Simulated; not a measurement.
# KCl(001) slab, 2 layers: phonon inputs changed

Which inputs matter for the phonons of KCl(001) slab, 2 layers, and which break the run?

Main program and level: unnamed code; DFT PBE, scalar-relativistic, plane waves, PAW.

**1. Set-up**

The cell holds 4 atoms: 2 Cl and 2 K. Cell: a = 4.425 Å, b = 4.425 Å, c = 30.090 Å, α = 90.0°, β = 90.0°, γ = 90.0°. Vacuum lies along c.

**2. Linear response at the zone centre**

The cell comes from relaxations at this level that are not shown. The zone centre comes first: it holds the modes that light can see, as far as symmetry allows. The response to a homogeneous field gives the Born charges and the dielectric tensor.

input.yaml

```yaml
crystal:
  lattice:
    - [3.128737241, 3.128737241, 0.0]
    - [-3.128737241, 3.128737241, 0.0]
    - [0.0, 0.0, 30.09002742]
  atoms:
    - { symbol: Cl, position: [0.5, 0.5, 0.2146269265] }
    - { symbol: Cl, position: [0.0, 0.0, 0.3219295803] }
    - { symbol: K, position: [0.0, 0.0, 0.216636238] }
    - { symbol: K, position: [0.5, 0.5, 0.3199202687] }
  periodic: [true, true, false]
kpoints:
  mp_grid: { grid: [4, 4, 1] }
hamiltonian:
  xc: pbe
scf:
  occupations: { method: fixed }
output:
  eigenvalues: true
phonons:
  method: dfpt
  dielectric: true
```

Started as:

```
> dft run input.yaml --threads 8 --pin off --max-ram 14336MiB --backend cpu --events-out ev --progress --plain --runs-dir out
```

Numbers of over 12 decimals in the logs are rounded to 6 here.

The log of the run:

```text
Warning: phonons.dielectric: true without phonons.rigid_motions: the static dielectric tensor ε⁰ will be withheld (ε∞, Z* and the rows of modes are given); for a crystal or a slab, whose only rigid motions are the translations, set phonons.rigid_motions: translations
Warning: crystal.symmetry: narrowed to the stabiliser of the run's FFT grids — unitary ops 16 → 8. A phonons.method: dfpt run fills in the rows of the dynamical matrix that it does not solve by its symmetry operations, which is exact only for operations that map its FFT grids onto themselves: filled in by any other, the frequencies could depend on the order in which like atoms are typed, or, by more than the grids' own error, on where the crystal sits among the grids' points. Excluded: 8 operations. The run can therefore solve more perturbations, solve them on more k-points, or both, and cost more. [rest of the remark cut]
Engine: dft, x86_64-unknown-linux-gnu
Pseudopotentials: kind: paw
Pseudopotential: Cl, paw, valence charge 7, recommended cutoff 420 eV (normal), Cl.paw
Pseudopotential: K, paw, valence charge 9, recommended cutoff 420 eV (normal), K.paw
Functional definition: PBE
  parameter kappa = 0.804
  parameter beta = 0.066725
  exchange = pbe_x(kappa = kappa, mu = beta*pi^2/3)
  correlation = pbe_c(beta = beta)
Crystal: 4 atoms, lattice volume = 589.102 Å³
Basis set: ecut = 420 eV, 11637 PW (Γ), exchange–correlation on 60×60×432 points (8 copies of the dense FFT grid, shifted against one another)
Bands: 20, of which v1, the nominal top of the filled ones, is band 16 counted from 1 (15 counted from 0)
Symmetry: 16 space group operations
k-points: 7 of 16 (irreducible under 2 space group operations, time reversal used)
Non-local potential: Cl, projectors of the file, l = 0: 2, l = 1: 2, l = 2: 2
Non-local potential: K, projectors of the file, l = 0: 3, l = 1: 2, l = 2: 2
PAW form: soft (Blöchl's): semilocal exchange-correlation on the pseudo side does not see the compensation charge
PAW one-centre angular grid: Cl, 110 points (default); XC on 64 Gauss nodes
PAW one-centre angular grid: K, 110 points (default); XC on 64 Gauss nodes
Initial density: superposition of atomic densities (neutral atoms: chi_scale 0, normalization atom), corrected by the library's trained network
Initial wavefunctions: pseudopotential atomic-orbital guess
Functional: x = pbe(κ = 0.804, μ = 0.219515), c = pbe(β = 0.066725)
SCF iter   1: F=—  HF=-5242.165356 eV  |F-HF|=—  |Δ(HF+E_count)|=         —  Δρ=2.61e-4  dr2=7.31e-4  ethr=1.77e-3  ⟨swp⟩=7.3  Hψ=707  notcnv=0  defer=17
preconditioner: auto → Resta (q_TF=auto, 1.679 Å⁻¹)  ε∞=1.4  [insulator: Δε(μ)=4.944 eV  Ē_g=13.455 eV  n_scr=52 (ndim 8)  ℏωp=8.1 eV  f_vac=0.763  ε∞_Penn≈1.4  vacuum switching on, ρ_ref=1.3e-2 e/Å³]
SCF iter   2: F=—  HF=-5242.166962 eV  |F-HF|=—  |Δ(HF+E_count)|=   1.61e-3  Δρ=1.35e-4  dr2=1.52e-4  ethr=2.28e-6  ⟨swp⟩=5.3  Hψ=414  notcnv=0  defer=14
SCF iter   3: F=—  HF=-5242.167142 eV  |F-HF|=—  |Δ(HF+E_count)|=   1.79e-4  Δρ=6.66e-5  dr2=3.08e-5  ethr=4.76e-7  ⟨swp⟩=3.0  Hψ=279  notcnv=0  defer=14
SCF iter   4: F=—  HF=-5242.167165 eV  |F-HF|=—  |Δ(HF+E_count)|=   2.35e-5  Δρ=2.31e-5  dr2=2.44e-6  ethr=9.62e-8  ⟨swp⟩=2.9  Hψ=265  notcnv=0  defer=14
SCF iter   5: F=—  HF=-5242.167202 eV  |F-HF|=—  |Δ(HF+E_count)|=   3.63e-5  Δρ=4.58e-6  dr2=1.51e-7  ethr=7.63e-9  ⟨swp⟩=2.4  Hψ=255  notcnv=0  defer=14
SCF iter   6: F=—  HF=-5242.167201 eV  |F-HF|=—  |Δ(HF+E_count)|=   4.52e-8  Δρ=9.09e-7  dr2=4.44e-9  ethr=4.72e-10  ⟨swp⟩=2.3  Hψ=246  notcnv=0  defer=14
SCF iter   7: F=—  HF=-5242.167201 eV  |F-HF|=—  |Δ(HF+E_count)|=   2.05e-8  Δρ=2.02e-7  dr2=1.88e-10  ethr=1.39e-11  ⟨swp⟩=3.3  Hψ=294  notcnv=0  defer=14
SCF iter   8: F=-5242.167201 eV  HF=-5242.167201 eV  |F-HF|=1.69e-10  |Δ(HF+E_count)|=   1.38e-9  Δρ=4.55e-8  dr2=1.28e-11  ethr=1.00e-12  ⟨swp⟩=21.9  Hψ=1297  notcnv=0
SCF 1 converged in 8 iterations: F = -5242.167201 eV  dr2 = 1.28e-11
  greatest PAW one-centre occupation: 0.987 electrons in one spin orbital (limit 2), on the K atom at site 3 (counted from 0), in its partial waves of l = 0
DFPT response loops at Γ: preconditioner auto → none (the input reference at scf.mixing.eps_inf says where Resta's filter doesn't serve); β = 0.50; Broyden in place of MSR1
── the response to a field inside a basis, on 4×4×1 k-points: an SCF that follows is theirs, and a resumed run solves both again ──
Bands: 17, of which v1, the nominal top of the filled ones, is band 16 counted from 1 (15 counted from 0)
k-points: 3 of 16 (irreducible under 8 space group operations)
Initial density: handed on by an earlier stage of this run
Initial wavefunctions: pseudopotential atomic-orbital guess (no wavefunctions were taken with the density)
Eigensolver: Dense (3 Hₖ)
SCF iter   1: F=—  HF=-5242.163306 eV  |F-HF|=—  |Δ(HF+E_count)|=         —  Δρ=5.02e-5  dr2=3.35e-6  ethr=1.00e-1
preconditioner: auto → Resta (q_TF=auto, 1.679 Å⁻¹)  ε∞=1.4  [insulator: Δε(μ)=5.378 eV  Ē_g=12.846 eV  n_scr=52 (ndim 8)  ℏωp=8.1 eV  f_vac=0.763  ε∞_Penn≈1.4  vacuum switching on, ρ_ref=1.2e-2 e/Å³]
SCF iter   2: F=—  HF=-5242.163309 eV  |F-HF|=—  |Δ(HF+E_count)|=   3.78e-6  Δρ=2.57e-5  dr2=8.68e-7  ethr=1.05e-8
SCF iter   3: F=-5242.163311 eV  HF=-5242.163311 eV  |F-HF|=8.22e-9  |Δ(HF+E_count)|=   1.40e-6  Δρ=1.19e-6  dr2=1.18e-8  ethr=2.71e-9
SCF 1 converged in 3 iterations: F = -5242.163311 eV  dr2 = 1.18e-8
DFPT response loops at Γ: mixed as the last ones told, above
SCF converged after 8 iterations
Free energy (F): -5242.167201 eV
Harris-Foulkes:  -5242.167201 eV  (|F-HF|=1.69e-10)
Internal energy: -5242.167201 eV  (E = F + TS)
E sigma→0 (E₀):  -5242.167201 eV
Fermi energy:    -6.237648 eV
--- Per-component energies (eV) ---
  E_band       = -492.942653
  E_kinetic    = 831.405841
  E_local      = -28295.012036  (includes V_loc(G=0)·N_el)
  E_nonlocal   = 82.031231
  E_hartree    = 13757.827276
  E_xc         = -485.987613
  E_vxc        = -575.555279  (∫ρ·V_xc dr)
  E_paw        = -2882.292428  (= ΣΔE_a)
  E_vpaw       = -51.467358  (= ΣTr[D̂ρ^β])
  E_aug_tail   = 0.000172  (compensation charges beyond the density's cutoff)
  E_ewald      = 11749.860356
  E_smearing   = -0.000000  (= −TS)
  E_closure    = 0.000000  (closes the sum)
  Σ components = -5242.167201   (vs F -5242.167201, Δ=0.00e0)
--- Band table (eV; the first three rows and the last of 7) ---
  k-point 0: bands = [... 12 lower, -6.3360, -6.3360, -6.2376, -6.2376, -1.2790 (-1.2791°), -0.7087 (-0.7095°), 0.1750, 0.4760]
  k-point 1: bands = [... 12 lower, -6.5225, -6.4279, -6.3745, -6.3616, -0.6118 (-0.6119°), -0.2521 (-0.2528°), 0.7236, 0.9598]
  k-point 2: bands = [... 12 lower, -6.4984, -6.4984, -6.4614, -6.4614, 0.7427, 0.7427, 1.0096, 1.0096]
  k-point 6: bands = [... 12 lower, -6.5432, -6.5432, -6.4051, -6.4051, 0.7303, 0.7303, 1.8179, 1.8179]
  ° read free of the cell's end (the report's vacuum.weakly_bound_levels)
--- Phonons (Γ-DFPT): 8 representative perturbations + reference, on 7 of 16 k-points (Σ response iterations 38) ---
  ASR residual: 2.105e-4 → 0.000e0 eV/Å²; symmetrization residual: 4.633e-6 eV/Å²
  The last average, over the group as it would stand without the narrowing to the FFT grids, took up to 1.941e-5 eV/Å² of the zone centre's force constants
  ASR residual per site (eV/Å²): 1.56e-4 2.10e-4 8.56e-5 3.68e-5
  Γ frequencies (cm⁻¹): 0.00 0.00 0.00 46.39 46.39 102.46 107.94 143.51 143.51 145.24 145.24 161.46
  ε∞ (high-frequency dielectric tensor):
        1.290728     0.000000     0.000000
        0.000000     1.290728     0.000000
        0.000000     0.000000     1.126254
  α∞ (the layer's polarisability for a field applied outside it; Å, Gaussian; ε∞ is over the cell's 30.090 Å):
        0.696145     0.000000     0.000000
        0.000000     0.696145     0.000000
        0.000000     0.000000     0.302314
  ε⁰ (static dielectric tensor): not given — the deck does not say what the cell's rigid motions are, and on a molecule in a box or a wire the rigid rotations would enter the sum over the modes at Γ. For a crystal or a slab, whose only rigid motions are the translations, set phonons.rigid_motions: translations.
  Born effective charges Z* (e; rows j = field, columns β = displacement):
    site 0:
        -1.17277   -0.00000    0.00000
         0.00000   -1.17277   -0.00000
         0.00000    0.00000   -0.47368
    site 1:
        -1.17277   -0.00000   -0.00000
         0.00000   -1.17277    0.00000
        -0.00000   -0.00000   -0.47368
    site 2:
         1.17277    0.00000    0.00000
        -0.00000    1.17277    0.00000
         0.00000   -0.00000    0.47368
    site 3:
         1.17277    0.00000   -0.00000
         0.00000    1.17277    0.00000
        -0.00000    0.00000    0.47368
  Z* charge neutrality: 1.293e-3 e pre-enforcement
  solved inside a basis spanned on kpoints, on 4×4×1 k-points, its susceptibility summed on 8×8×1: ε∞ is read to err by 1.3e-3, Z* by 1.0e-2 e (field_mesh: kpoints solves on kpoints); Z* is corrected for what the basis lacks
  optical modes at Γ without the LO–TO term, one row a degenerate level:
      ω (cm⁻¹)  modes    IR ((D/Å)²/amu)
         46.39      2             0.0000
        102.46      1             0.0000
        107.94      1             0.0000
        143.51      2             6.8267
        145.24      2             0.0000
        161.46      1             0.5568
```

It took 15 s on 8 threads of AMD EPYC 9R45 (Zen 5), shared host; peak memory 1.4 GiB; 86 s of CPU time.

In the SCF lines HF is the Harris–Foulkes energy and dr2 the Hartree energy of the density residual, in eV; the loop may stop once dr2 is under the threshold and the program's other checks hold. Hψ counts applications of the Hamiltonian.

A gap read on the k-mesh alone can miss the band edges.

Numbers from this step:

```
gap on the k-mesh                                       : 4.959 eV
sum-rule residual before enforcement                    : 2.10e-4 eV/Å²
miss of the charge sum rule                             : 0.001293 e
estimated error of the dielectric tensor                : 0.001251
estimated error of the Born charges                     : 0.01039 e
point group                                             : 4/mmm
area per atom                                           : 4.894 Å²
highest optical mode at the zone centre (no LO-TO term) : 161.5 cm⁻¹
lowest optical zone-centre mode                         : 46.39 cm⁻¹
largest Born charge (third of the trace)                : -0.9398 e
```

Without the LO-TO term. Patterns of degenerate modes are one choice out of their space. The modes at Γ (shares of kinetic energy by element, %):

```csv
mode,frequency (cm⁻¹),symmetry,Cl %,K %
1,0.0,acoustic,48,52
2,0.0,acoustic,48,52
3,0.0,acoustic,48,52
4,46.4,Eg,47,53
5,46.4,Eg,47,53
6,102.5,A1g,14,86
7,107.9,A1g,86,14
8,143.5,Eu,52,48
9,143.5,Eu,52,48
10,145.2,Eg,53,47
11,145.2,Eg,53,47
12,161.5,A2u,52,48
```

Displacements in mode 5 (46.4 cm⁻¹), the largest set to 1:
```
Cl1  0.00 -0.99  0.00
Cl2  0.00  0.99  0.00
K3   0.00 -1.00  0.00
K4   0.00  1.00  0.00
```

Displacements in mode 12 (161.5 cm⁻¹), the largest set to 1:
```
Cl1  0.00  0.00  1.00
Cl2  0.00  0.00  1.00
K3   0.00  0.00 -0.91
K4   0.00  0.00 -0.91
```

Before it was imposed, the acoustic sum rule was missed by 2.1e-4 eV/Å² and the charge sum rule by 0.0013 e. Small misses are needed for a sound result but don't prove that mesh and cutoff are converged. The lowest optical mode is real, 46.4 cm⁻¹.

**3. The dispersion**

Stability and thermal properties need the whole zone. Linear response on a 2×2×1 q mesh gives force constants as far as a supercell of that size would, and the tensors from the zone-centre run are typed in so that the long-range dipole term is interpolated apart.

input.yaml, the sections that differ from step 2:

```yaml
phonons:
  method: dfpt
  qmesh: [2, 2, 1]
  temperatures: { t_max: 1000, t_step: 50 }
  qpath:
    path: [[0.0, 0.0, 0.0], [0.0, 0.5, 0.0], [0.5, 0.5, 0.0], [0.0, 0.0, 0.0]]
    npoints: 10
  isolated: true
  non_analytic_term:
    high_frequency_dielectric_tensor: [[1.2907, 0.0, 0.0], [0.0, 1.2907, 0.0], [0.0, 0.0, 1.1263]]
    born_effective_charges:
      - { species: Cl, tensor: [[-1.1728, 0.0, 0.0], [0.0, -1.1728, 0.0], [0.0, 0.0, -0.4737]] }
      - { species: Cl, tensor: [[-1.1728, 0.0, 0.0], [0.0, -1.1728, 0.0], [0.0, 0.0, -0.4737]] }
      - { species: K, tensor: [[1.1728, 0.0, 0.0], [0.0, 1.1728, 0.0], [0.0, 0.0, 0.4737]] }
      - { species: K, tensor: [[1.1728, 0.0, 0.0], [0.0, 1.1728, 0.0], [0.0, 0.0, 0.4737]] }
    source: "zone-centre run at this cell"
# crystal, kpoints, hamiltonian, scf, output: as in step 2
```

The log of the run:

```text
Warning: phonons: the dynamical matrix that this run interpolates holds no multipole term above the dipole-dipole one, and a site of this crystal is no centre of inversion, so its interpolated transverse optical and acoustic branches and sound speeds can stay off near Gamma, and the density of states and the thermodynamics with them. What a run solves at a wave vector of phonons.qpoints, Gamma apart, where the deck admits one, is free of this, and under fd what a larger phonons.supercell samples
[...]
Crystal: 4 atoms, lattice volume = 589.102 Å³
Basis set: ecut = 420 eV, 11637 PW (Γ), exchange–correlation on 60×60×432 points (8 copies of the dense FFT grid, shifted against one another)
Bands: 20, of which v1, the nominal top of the filled ones, is band 16 counted from 1 (15 counted from 0)
Symmetry: 16 space group operations
k-points: 6 of 16 (irreducible under 8 space group operations)
[...]
SCF iter   1: F=—  HF=-5242.165406 eV  |F-HF|=—  |Δ(HF+E_count)|=         —  Δρ=2.62e-4  dr2=7.39e-4  ethr=1.77e-3  ⟨swp⟩=7.3  Hψ=608  notcnv=0  defer=14
[...]
SCF iter   9: F=-5242.167201 eV  HF=-5242.167201 eV  |F-HF|=3.09e-11  |Δ(HF+E_count)|=  1.15e-10  Δρ=1.90e-8  dr2=3.34e-12  ethr=1.00e-12  ⟨swp⟩=20.7  Hψ=1004  notcnv=0
SCF 1 converged in 9 iterations: F = -5242.167201 eV  dr2 = 3.34e-12
[...]
NSCF: frozen V_eff on 6 k-points
[...]
DFPT response loops at q = (0, 0, 0) (fractional): preconditioner auto → none (the input reference at scf.mixing.eps_inf says where Resta's filter doesn't serve); β = 0.50; Broyden in place of MSR1
[...]
SCF converged after 9 iterations
Free energy (F): -5242.167201 eV
[...]
Internal energy: -5242.167201 eV  (E = F + TS)
E sigma→0 (E₀):  -5242.167201 eV
Fermi energy:    -6.237654 eV
[...]
--- Band table (eV; the first three rows and the last of 6) ---
  k-point 0: bands = [... 12 lower, -6.3360, -6.3360, -6.2377, -6.2377, -1.2790 (-1.2791°), -0.7087 (-0.7095°), 0.1746, 0.4751]
  k-point 1: bands = [... 12 lower, -6.5226, -6.4279, -6.3745, -6.3616, -0.6118 (-0.6119°), -0.2521 (-0.2529°), 0.7232, 0.9589]
  k-point 2: bands = [... 12 lower, -6.4984, -6.4984, -6.4614, -6.4614, 0.7427, 0.7427, 1.0096, 1.0096]
  k-point 5: bands = [... 12 lower, -6.5432, -6.5432, -6.4051, -6.4051, 0.7303, 0.7303, 1.8179, 1.8179]
  ° read free of the cell's end (the report's vacuum.weakly_bound_levels)
--- Phonons (Γ-DFPT): 8 representative perturbations + reference (Σ response iterations 42) ---
  ASR residual: 9.028e-5 → 0.000e0 eV/Å²; symmetrization residual: 3.210e-6 eV/Å²
[...]
ASR residual per site (eV/Å²): 7.09e-5 7.03e-5 9.03e-5 1.81e-5
[...]
--- Phonons (arbitrary-q DFPT): 3 irreducible q on the 2×2×1 mesh ---
  q = [0.0000, 0.0000, 0.0000] (star 1, of the zone-centre solve; hermiticity 3.87e-6, symmetrization 4.81e-13, taken by the last average 1.21e-5): -0.00 -0.00 0.00 46.39 46.39 102.46 107.94 143.51 143.51 145.24 145.24 161.46
  q = [0.0000, -0.5000, 0.0000] (star 2, 8 solved perturbations in 76 linear systems a pass and spin channel, the states on 10 of 16 k-point pairs; hermiticity 3.12e-6, symmetrization 1.04e-8, taken by the last average 9.73e-6): 56.86 56.86 99.29 99.29 100.64 100.64 110.48 110.48 140.28 140.28 155.47 155.47
[...]
sum rule: each row above includes the acoustic sum rule's correction from the zone centre's row sums; it moved no ω² by more than (0.79 cm⁻¹)²
  mesh force constants: q→R imaginary residual 5.32e-18; ASR residual 9.028e-5 → 0.000e0 eV/Å²; symmetrization residual 6.661e-16 eV/Å²
  interpolated dispersion: 31 rows × 12 modes
  density of states and harmonic sums: on the 14×14×1 q-mesh, interpolated from the force constants of a 2×2×1 supercell (with the dipole–dipole term of supplied tensors)
  largest difference from the sums on the solved wave vectors: F 1.61e-1 eV, S 2.15e-4 and C_V 5.45e-5 eV/K
  zero-point energy: 0.078181 eV/cell   skipped modes (ω ≤ 0): 7, of them read as no rigid motion or as one in doubt: 4 (1.020e-1 modes/cell left out, lowest -8.46 cm⁻¹)   left out of the sums: 9.78e-3 of the cell's modes: C_V's classical limit lies that fraction below 3 k_B per atom; for a crystal, a wire or a layer, F and S can be off by more, and a phonons.interpolated_qmesh denser along its periods is the remedy for the sampling
```

Elapsed: 23 s, on 8 threads; peak memory 1.9 GiB; 2.4 min of CPU time.

This step gave:

```
sum-rule residual before enforcement                    : 9.03e-5 eV/Å²
lowest frequency on the path                            : -7.790 cm⁻¹
highest frequency on the path or at a solved wavevector : 178.8 cm⁻¹
lowest mode on the q mesh (acoustic modes at Γ apart)   : 46.02 cm⁻¹
```

Frequencies (cm⁻¹) solved at each irreducible wavevector; negative means imaginary. Frequencies by wavevector, by row:

```csv
q in reciprocal lattice units,star,mode 1,mode 2,mode 3,mode 4,mode 10,mode 11,mode 12
0 0 0,1,0,0,0,46.4,145.2,145.2,161.5
0 -0.5 0,2,56.9,56.9,99.3,99.3,140.3,155.5,155.5
-0.5 -0.5 0,1,46,46,71.6,71.6,149.8,152.5,152.5
```

Symmetry leaves 3 wavevectors to solve. The lowest mode among them, the acoustic zeros apart, lies at q = (-0.5, -0.5, 0) and is real, 46.0 cm⁻¹. Between them the interpolated path dips to 8i cm⁻¹.

(Continued in part 2 of 2.)

[Logs are printed without paths, hosts, clocks, repeated set-up lines and the standing remarks that a program may print on its own settings, such as how far it seeks lower states.]

[Hosts, paths, dates, database ids (printed as entryN), source tags and the programs' standing remarks are cut or masked in the printed files.]
